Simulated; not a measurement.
**Gap series from Cu(111) / 4.75 Å vacuum / Cu(111)**

The current across several gaps between the same faces, first Cu(111) / 4.75 Å vacuum / Cu(111).

Calculated with an electronic-structure code; plane-wave DFT, PBEsol, PAW files; density and current solved under bias between two reservoirs (Landauer), atoms on ideal sites; PAW set soft_1.

Most raw output is cut from this account.

## 1. Set-up

The cell holds 24 atoms: 24 Cu. Its edges and angles: a = 2.556 Å, b = 2.556 Å, c = 64.666 Å, α = 90.0°, β = 90.0°, γ = 120.0°. It derives from Cu. Regions: left lead, 12 atoms (12 Cu); right lead, 12 atoms (12 Cu). Vacuum lies along c.

## 2. The sweep at 4.75 Å

The density is solved on a 9×9 mesh with one point along the slab's normal, since vacuum closes the cell; the transmission takes a finer 20×20 mesh, because tunnelling weighs small parts of the zone. The current is taken at 300 K, and the energy step of 0.036 eV resolves that Fermi function; the density is filled with the wider smearing of 0.1 eV, which the coarser mesh needs. The outer part of each lead acts as a reservoir.

Contents of input.yaml:

```yaml
crystal:
  lattice:
    - [2.5561627297, 0.0, 0.0]
    - [-1.2780813649, 2.2137018601, 0.0]
    - [0.0, 0.0, 64.6661588404]
  atoms:
    - { symbol: Cu, position: [0.0, 0.0, 0.1082482728] }
    - { symbol: Cu, position: [0.3333333333, 0.6666666667, 0.1405232395] }
    - { symbol: Cu, position: [0.6666666667, 0.3333333333, 0.1727982063] }
    - { symbol: Cu, position: [0.0, 0.0, 0.2050731731] }
    - { symbol: Cu, position: [0.3333333333, 0.6666666667, 0.2373481399] }
    - { symbol: Cu, position: [0.6666666667, 0.3333333333, 0.2696231067] }
    - { symbol: Cu, position: [0.0, 0.0, 0.3018980735] }
    - { symbol: Cu, position: [0.3333333333, 0.6666666667, 0.3341730403] }
    - { symbol: Cu, position: [0.6666666667, 0.3333333333, 0.3664480071] }
    - { symbol: Cu, position: [0.0, 0.0, 0.3987229739] }
    - { symbol: Cu, position: [0.3333333333, 0.6666666667, 0.4309979407] }
    - { symbol: Cu, position: [0.6666666667, 0.3333333333, 0.4632729075] }
    - { symbol: Cu, position: [0.3333333333, 0.6666666667, 0.5367270925] }
    - { symbol: Cu, position: [0.6666666667, 0.3333333333, 0.5690020593] }
    - { symbol: Cu, position: [0.0, 0.0, 0.6012770261] }
    - { symbol: Cu, position: [0.3333333333, 0.6666666667, 0.6335519929] }
    - { symbol: Cu, position: [0.6666666667, 0.3333333333, 0.6658269597] }
    - { symbol: Cu, position: [0.0, 0.0, 0.6981019265] }
    - { symbol: Cu, position: [0.3333333333, 0.6666666667, 0.7303768933] }
    - { symbol: Cu, position: [0.6666666667, 0.3333333333, 0.7626518601] }
    - { symbol: Cu, position: [0.0, 0.0, 0.7949268269] }
    - { symbol: Cu, position: [0.3333333333, 0.6666666667, 0.8272017937] }
    - { symbol: Cu, position: [0.6666666667, 0.3333333333, 0.8594767605] }
    - { symbol: Cu, position: [0.0, 0.0, 0.8917517272] }
kpoints:
  mp_grid: { grid: [9, 9, 1] }
hamiltonian:
  xc: pbesol
  pseudopotentials: { kind: paw, paw: { folder: soft_1 }, xc_functional: pbe }
scf:
  occupations: { method: fermi_dirac, width: 0.1 }
  max_iter: 80
output:
  current_voltage:
    leads: [[5, 6], [17, 18]]
    bias: [0.6]
    kmesh: [20, 20]
    de: 0.036
    electrode_ends: [11, 12]
  write_potential: true
  write_density: true
  volumetric_format: npy
  elf: true
```

Launch:

```
> dft run input.yaml --threads 4 --pin off --max-ram 15360MiB --backend cpu --events-out ev --progress --plain --runs-dir out
```

Elapsed: 4.9 min, on 4 threads of Arm Neoverse V2, shared host; peak memory 3.6 GiB.

Numbers from this step:

```
free energy                               : -158128.4023 eV
energy at zero smearing                   : -158128.3016 eV
Fermi energy                              : 11.48 eV
conductance at 0 V                        : 6.20e13 S/m²
conductance at 0 V per cell               : 0.04529 G₀
current at 0.6 V                          : 1.80e-6 A
voltage drop at 0.6 V                     : 0.5595 V
cell area                                 : 5.659 Å²
I/V at the lowest positive bias, per cell : 0.03879 G₀
```

Cell area 5.659 Å². Current through one cell, I against bias:

```
bias (V)  current through one cell, I (μA)
   0.000                                 0
   0.600                              1.80
```

Curves for up to five of the biases; the window between the two Fermi levels is ±V/2. Transmission per spin, zone mean against energy, zero at the mean Fermi level; read off at these points:

```
energy (eV)     0 V   0.6 V
     -0.576       -  0.0314
     -0.540       -  0.0320
     -0.504       -  0.0324
     -0.468       -  0.0322
     -0.432       -  0.0313
     -0.360       -  0.0329
     -0.324       -  0.0336
     -0.288  0.0432  0.0339
     -0.252  0.0441  0.0320
     -0.216  0.0444  0.0329
     -0.180  0.0417  0.0339
     -0.144  0.0431  0.0349
     -0.108  0.0444  0.0360
     -0.072  0.0457  0.0371
     -0.036  0.0467  0.0382
      0.000  0.0462  0.0394
      0.036  0.0433  0.0406
      0.072  0.0447  0.0418
      0.108  0.0463  0.0430
      0.144  0.0480  0.0442
      0.180  0.0498  0.0450
      0.216  0.0516  0.0452
      0.252  0.0537  0.0416
      0.288  0.0558  0.0387
      0.324       -  0.0399
      0.360       -  0.0411
      0.432       -  0.0437
      0.468       -  0.0449
      0.504       -  0.0458
      0.540       -  0.0453
      0.576       -  0.0430
```

The open channels of the leads at 0 V, zone mean by energy, zero at the Fermi level:

```
energy (eV)  channels left  channels right
     -0.288          0.802           0.802
     -0.252          0.802           0.802
     -0.216          0.802           0.802
     -0.180          0.802           0.802
     -0.144          0.802           0.802
     -0.108          0.802           0.802
     -0.072          0.802           0.802
     -0.036          0.802           0.802
      0.000          0.802           0.802
      0.036          0.787           0.787
      0.072          0.787           0.787
      0.108          0.787           0.787
      0.144          0.787           0.787
      0.180          0.787           0.787
      0.216          0.787           0.787
      0.252          0.787           0.787
      0.288          0.787           0.787
```

Table of Hartree potential energy less that at 0 V, planar mean, 0.6 V by z:

z (Å), Hartree potential energy less that at 0 V, planar mean, 0.6 V (eV) and a bar from the least value:
```
      0.0     -0.011 ###############
      2.5      0.126 ######################
      5.0      0.258 ############################
      7.5      0.289 ##############################
     10.0      0.288 ##############################
     12.5      0.285 ##############################
     15.0      0.282 ##############################
     17.5      0.280 ##############################
     20.0      0.276 #############################
     22.5      0.276 #############################
     25.0      0.277 #############################
     27.5      0.271 #############################
     30.0      0.274 #############################
     32.5      0.052 ##################
     35.0     -0.252 ###
     37.5     -0.244 ###
     40.0     -0.266 ##
     42.5     -0.280 #
     45.0     -0.287 #
     47.5     -0.295 
     50.0     -0.299 
     52.5     -0.303 
     55.0     -0.304 
     57.5     -0.304 
     60.0     -0.262 ##
     62.5     -0.130 #########
```

Valence density in the ca plane at fractional y = 0.000, with atoms of Cu within 0.2 Å of it. It is the smooth field of the valence electrons, not physical close to the nuclei.

Values in e/Å³, 5 rows by 16 columns, each cell a mean:
```
 0  0  0  0  8  9  0  0  0  0  2 15  0  0  0  0
 1  0  1  0  1  1  0  1  0  1  0  1  0  0  0  0
 1  0  1  1  0  0  1  1  0  1  0  0  0  0  0  0
 0  0  0  0  2  2  0  0  0  0  1  3  0  0  0  0
 0  0  0  0 15 16  0  0  0  0  4 28  0  0  0  0
```
Columns run along c (16.0 Å, from fractional 0.72 to 0.97 of the cell), rows up along a (2.6 Å). Atoms in or near the plane, at fractional coordinates: Cu at (0.79, 0.00), Cu at (0.89, 0.00).

ELF in the ca plane at fractional y = 0.000, with atoms of Cu within 0.2 Å of it. It is the smooth field of the valence electrons, not physical close to the nuclei.

Ten even steps from '0' (0.00) to '9' (0.69), each cell a mean:
```
33333333333226422333333333332256221110000000
32223322233222222322223222232222222110000000
22222322223322223222223222223222222110000000
22222322222333333222223222223333333210000000
22222322222322233222223222223222232210000000
22223322223222223322223222232222222110000000
33333333333224322333333333332244221110000000
44333333443239722343333333432289221110000000
```
Columns run along c (16.0 Å, from fractional 0.72 to 0.97 of the cell), rows up along a (2.6 Å). Atoms in or near the plane, at fractional coordinates: Cu at (0.79, 0.00), Cu at (0.89, 0.00).

Electrostatic potential energy in the ca plane at fractional y = 0.000, with atoms of Cu within 0.2 Å of it. With pseudopotentials it is smooth inside the atoms' cores, unlike the true potential.

Values in eV, 5 rows by 16 columns, each cell a mean:
```
 11  13  12  12 -23 -25  11  12  13  11  -8 -37  10  16  16  16
  2   8   4   6   4   3   7   3   8   2   8  -1  14  16  16  16
 -4   4  -2   2  11  11   3  -3   5  -5  12  11  15  16  16  16
  7  10   8   9  -7  -7   9   8  10   7   3 -16  13  16  16  16
 12  14  13  12 -29 -30  12  13  14  12 -13 -43   9  16  16  16
```
Columns run along c (16.0 Å, from fractional 0.72 to 0.97 of the cell; values clipped at the 3rd and 97th percentile), rows up along a (2.6 Å). Atoms in or near the plane, at fractional coordinates: Cu at (0.79, 0.00), Cu at (0.89, 0.00).

I/V at 0.6 V is 0.03879 G0 per cell.

By hand: at 0.6 V the transmission averages 0.0387 per spin between −V/2 and V/2, so I ≈ G0 T V = 7.748×10⁻⁵ S × 0.0387 × 0.6 V = 1.8e-6 A, against 1.8e-6 A from the program's sum.

## 3. Gap of 6.5 Å, plane to plane

The electrodes are moved to 6.5 Å; the physical settings stay.

The cell differs from the one that the last finished run ended in (c 64.666 → 66.416 Å).

Contents of input.yaml:

```yaml
crystal:
  lattice:
    - [2.5561627297, 0.0, 0.0]
    - [-1.2780813649, 2.2137018601, 0.0]
    - [0.0, 0.0, 66.4161588404]
  atoms:
    - { symbol: Cu, position: [0.0, 0.0, 0.105396038] }
    - { symbol: Cu, position: [0.3333333333, 0.6666666667, 0.1368205914] }
    - { symbol: Cu, position: [0.6666666667, 0.3333333333, 0.1682451448] }
    - { symbol: Cu, position: [0.0, 0.0, 0.1996696981] }
    - { symbol: Cu, position: [0.3333333333, 0.6666666667, 0.2310942515] }
    - { symbol: Cu, position: [0.6666666667, 0.3333333333, 0.2625188049] }
    - { symbol: Cu, position: [0.0, 0.0, 0.2939433583] }
    - { symbol: Cu, position: [0.3333333333, 0.6666666667, 0.3253679117] }
    - { symbol: Cu, position: [0.6666666667, 0.3333333333, 0.3567924651] }
    - { symbol: Cu, position: [0.0, 0.0, 0.3882170185] }
    - { symbol: Cu, position: [0.3333333333, 0.6666666667, 0.4196415718] }
    - { symbol: Cu, position: [0.6666666667, 0.3333333333, 0.4510661252] }
    - { symbol: Cu, position: [0.3333333333, 0.6666666667, 0.5489338748] }
    - { symbol: Cu, position: [0.6666666667, 0.3333333333, 0.5803584282] }
    - { symbol: Cu, position: [0.0, 0.0, 0.6117829815] }
    - { symbol: Cu, position: [0.3333333333, 0.6666666667, 0.6432075349] }
    - { symbol: Cu, position: [0.6666666667, 0.3333333333, 0.6746320883] }
    - { symbol: Cu, position: [0.0, 0.0, 0.7060566417] }
    - { symbol: Cu, position: [0.3333333333, 0.6666666667, 0.7374811951] }
    - { symbol: Cu, position: [0.6666666667, 0.3333333333, 0.7689057485] }
    - { symbol: Cu, position: [0.0, 0.0, 0.8003303019] }
    - { symbol: Cu, position: [0.3333333333, 0.6666666667, 0.8317548552] }
    - { symbol: Cu, position: [0.6666666667, 0.3333333333, 0.8631794086] }
    - { symbol: Cu, position: [0.0, 0.0, 0.894603962] }
kpoints:
  mp_grid: { grid: [9, 9, 1] }
hamiltonian:
  xc: pbesol
  pseudopotentials: { kind: paw, paw: { folder: soft_1 }, xc_functional: pbe }
scf:
  occupations: { method: fermi_dirac, width: 0.1 }
  max_iter: 80
output:
  current_voltage:
    leads: [[5, 6], [17, 18]]
    bias: [0.6]
    kmesh: [20, 20]
    de: 0.036
    electrode_ends: [11, 12]
  write_potential: true
  write_density: true
  volumetric_format: npy
```

Wall time 5.2 min (4 threads); peak memory 3.3 GiB.

This step gave:

```
free energy                               : -158128.3745 eV
energy at zero smearing                   : -158128.2755 eV
Fermi energy                              : 11.06 eV
conductance at 0 V                        : 1.39e12 S/m²
conductance at 0 V per cell               : 0.001018 G₀
current at 0.6 V                          : 4.21e-8 A
voltage drop at 0.6 V                     : 0.5950 V
I/V at the lowest positive bias, per cell : 9.05e-4 G₀
```

Cell area 5.659 Å². Current through one cell, I against bias:

```
bias (V)  current through one cell, I (nA)
   0.000                                 0
   0.600                              42.1
```

I/V at 0.6 V is 9.05e-4 G0 per cell, against 0.03879 at 4.75 Å.

## 4. Gap of 3.25 Å, plane to plane

The gap changes to 3.25 Å.

The cell differs from the one that the last finished run ended in (c 66.416 → 63.166 Å).

Contents of input.yaml:

```yaml
crystal:
  lattice:
    - [2.5561627297, 0.0, 0.0]
    - [-1.2780813649, 2.2137018601, 0.0]
    - [0.0, 0.0, 63.1661588404]
  atoms:
    - { symbol: Cu, position: [0.0, 0.0, 0.1108188329] }
    - { symbol: Cu, position: [0.3333333333, 0.6666666667, 0.1438602298] }
    - { symbol: Cu, position: [0.6666666667, 0.3333333333, 0.1769016268] }
    - { symbol: Cu, position: [0.0, 0.0, 0.2099430238] }
    - { symbol: Cu, position: [0.3333333333, 0.6666666667, 0.2429844207] }
    - { symbol: Cu, position: [0.6666666667, 0.3333333333, 0.2760258177] }
    - { symbol: Cu, position: [0.0, 0.0, 0.3090672147] }
    - { symbol: Cu, position: [0.3333333333, 0.6666666667, 0.3421086116] }
    - { symbol: Cu, position: [0.6666666667, 0.3333333333, 0.3751500086] }
    - { symbol: Cu, position: [0.0, 0.0, 0.4081914056] }
    - { symbol: Cu, position: [0.3333333333, 0.6666666667, 0.4412328025] }
    - { symbol: Cu, position: [0.6666666667, 0.3333333333, 0.4742741995] }
    - { symbol: Cu, position: [0.3333333333, 0.6666666667, 0.5257258005] }
    - { symbol: Cu, position: [0.6666666667, 0.3333333333, 0.5587671975] }
    - { symbol: Cu, position: [0.0, 0.0, 0.5918085944] }
    - { symbol: Cu, position: [0.3333333333, 0.6666666667, 0.6248499914] }
    - { symbol: Cu, position: [0.6666666667, 0.3333333333, 0.6578913884] }
    - { symbol: Cu, position: [0.0, 0.0, 0.6909327853] }
    - { symbol: Cu, position: [0.3333333333, 0.6666666667, 0.7239741823] }
    - { symbol: Cu, position: [0.6666666667, 0.3333333333, 0.7570155793] }
    - { symbol: Cu, position: [0.0, 0.0, 0.7900569762] }
    - { symbol: Cu, position: [0.3333333333, 0.6666666667, 0.8230983732] }
    - { symbol: Cu, position: [0.6666666667, 0.3333333333, 0.8561397702] }
    - { symbol: Cu, position: [0.0, 0.0, 0.8891811671] }
kpoints:
  mp_grid: { grid: [9, 9, 1] }
hamiltonian:
  xc: pbesol
  pseudopotentials: { kind: paw, paw: { folder: soft_1 }, xc_functional: pbe }
scf:
  occupations: { method: fermi_dirac, width: 0.1 }
  max_iter: 80
output:
  current_voltage:
    leads: [[5, 6], [17, 18]]
    bias: [0.6]
    kmesh: [20, 20]
    de: 0.036
    electrode_ends: [11, 12]
  write_potential: true
  write_density: true
  volumetric_format: npy
```

Run time: 5 min. Hardware: 4 threads; peak memory 3.2 GiB.

Numbers from this step:

```yaml
free_energy: -158128.7402 eV
energy_at_zero_smearing: -158128.6390 eV
fermi_energy: 11.85 eV
conductance_at_0_v: 5.46e14 S/m²
conductance_at_0_v_per_cell: 0.3987 G₀
current_at_0p6_v: 1.83e-5 A
voltage_drop_at_0p6_v: 0.3627 V
i_v_at_the_lowest_positive_bias_per_cell: 0.3926 G₀
```

Cell area 5.659 Å². Table of current through one cell, I by bias:

```
bias (V)  current through one cell, I (μA)
   0.000                                 0
   0.600                              18.3
```

I/V at 0.6 V is 0.3926 G0 per cell, against 9.05e-4 at 6.5 Å.

By hand for the two widest gaps: β = ln(0.0388/9.1e-4) / (6.5 − 4.75) Å = 2.15 Å⁻¹, and ħ²β²/8m = 0.9525 eV Å² × β² = 4.39 eV.

## 5. The ladder

Times are for 4 threads of Arm Neoverse V2, shared host. The series side by side:

```
no.  gap (A, plane to plane)  I/V at the lowest positive bias, per cell (G₀)  current at 0.6 V (A)     time  memory (GiB)
  1                     3.25                                          0.3926               1.83e-5    5 min           3.2
  2                     4.75                                         0.03879               1.80e-6  4.9 min           3.6
  3                      6.5                                         9.05e-4               4.21e-8  5.2 min           3.3
```

The runs together. Transmission per spin at 0 V, zone mean against energy, zero at the Fermi level:

```
energy (eV)   3.25    4.75      6.5
     -0.288  0.393  0.0432   9.2e-4
     -0.252  0.396  0.0441   9.4e-4
     -0.216  0.397  0.0444   9.4e-4
     -0.180  0.393  0.0417   9.1e-4
     -0.144  0.391  0.0431   9.5e-4
     -0.108  0.394  0.0444   9.9e-4
     -0.072  0.397  0.0457  0.00102
     -0.036  0.400  0.0467  0.00104
      0.000  0.400  0.0462  0.00101
      0.036  0.395  0.0433  0.00100
      0.072  0.399  0.0447  0.00106
      0.108  0.404  0.0463  0.00112
      0.144  0.408  0.0480  0.00119
      0.180  0.412  0.0498  0.00126
      0.216  0.417  0.0516  0.00134
      0.252  0.421  0.0537  0.00143
      0.288  0.425  0.0558  0.00152
```

## 6. Results

| Quantity | Value |
| --- | --- |
| I/V at 0.6 V, gap 3.25 Å | 0.3926 G0 per cell |
| I/V at 0.6 V, gap 4.75 Å | 0.03879 G0 per cell |
| I/V at 0.6 V, gap 6.5 Å | 9.05e-4 G0 per cell |
| decay constant β over all gaps | 1.88 Å⁻¹ |
| decay constant β between the two widest gaps | 2.15 Å⁻¹ |
| apparent barrier ħ²β²/8m from the widest gaps | 4.39 eV |

In words: Between the two widest gaps the current (at 0.6 V) falls by a factor of 8.6 per ångström (β = 2.1 Å⁻¹), an apparent barrier of 4.4 eV. The gaps are counted from plane to plane of nuclei. Over all gaps β is 1.9 Å⁻¹, lower, since the current saturates towards contact (0.39 G0 per cell at 3.25 Å). An apparent barrier under the work function is expected while the two surface potentials overlap. At 0.6 V the share of the bias that falls between the cuts in the two leads rises from 60 % at 3.25 Å to 99.2 % at 6.5 Å. On every other k-point the current at 6.5 Å differs by up to 25 % (at 0.6 V), so the mesh isn't converged.

[Logs are printed without paths, hosts, clocks, repeated set-up lines and the standing remarks that a program may print on its own settings, such as how far it seeks lower states.]

[Hosts, paths, dates, database ids (printed as entryN), source tags and the programs' standing remarks are cut or masked in the printed files.]
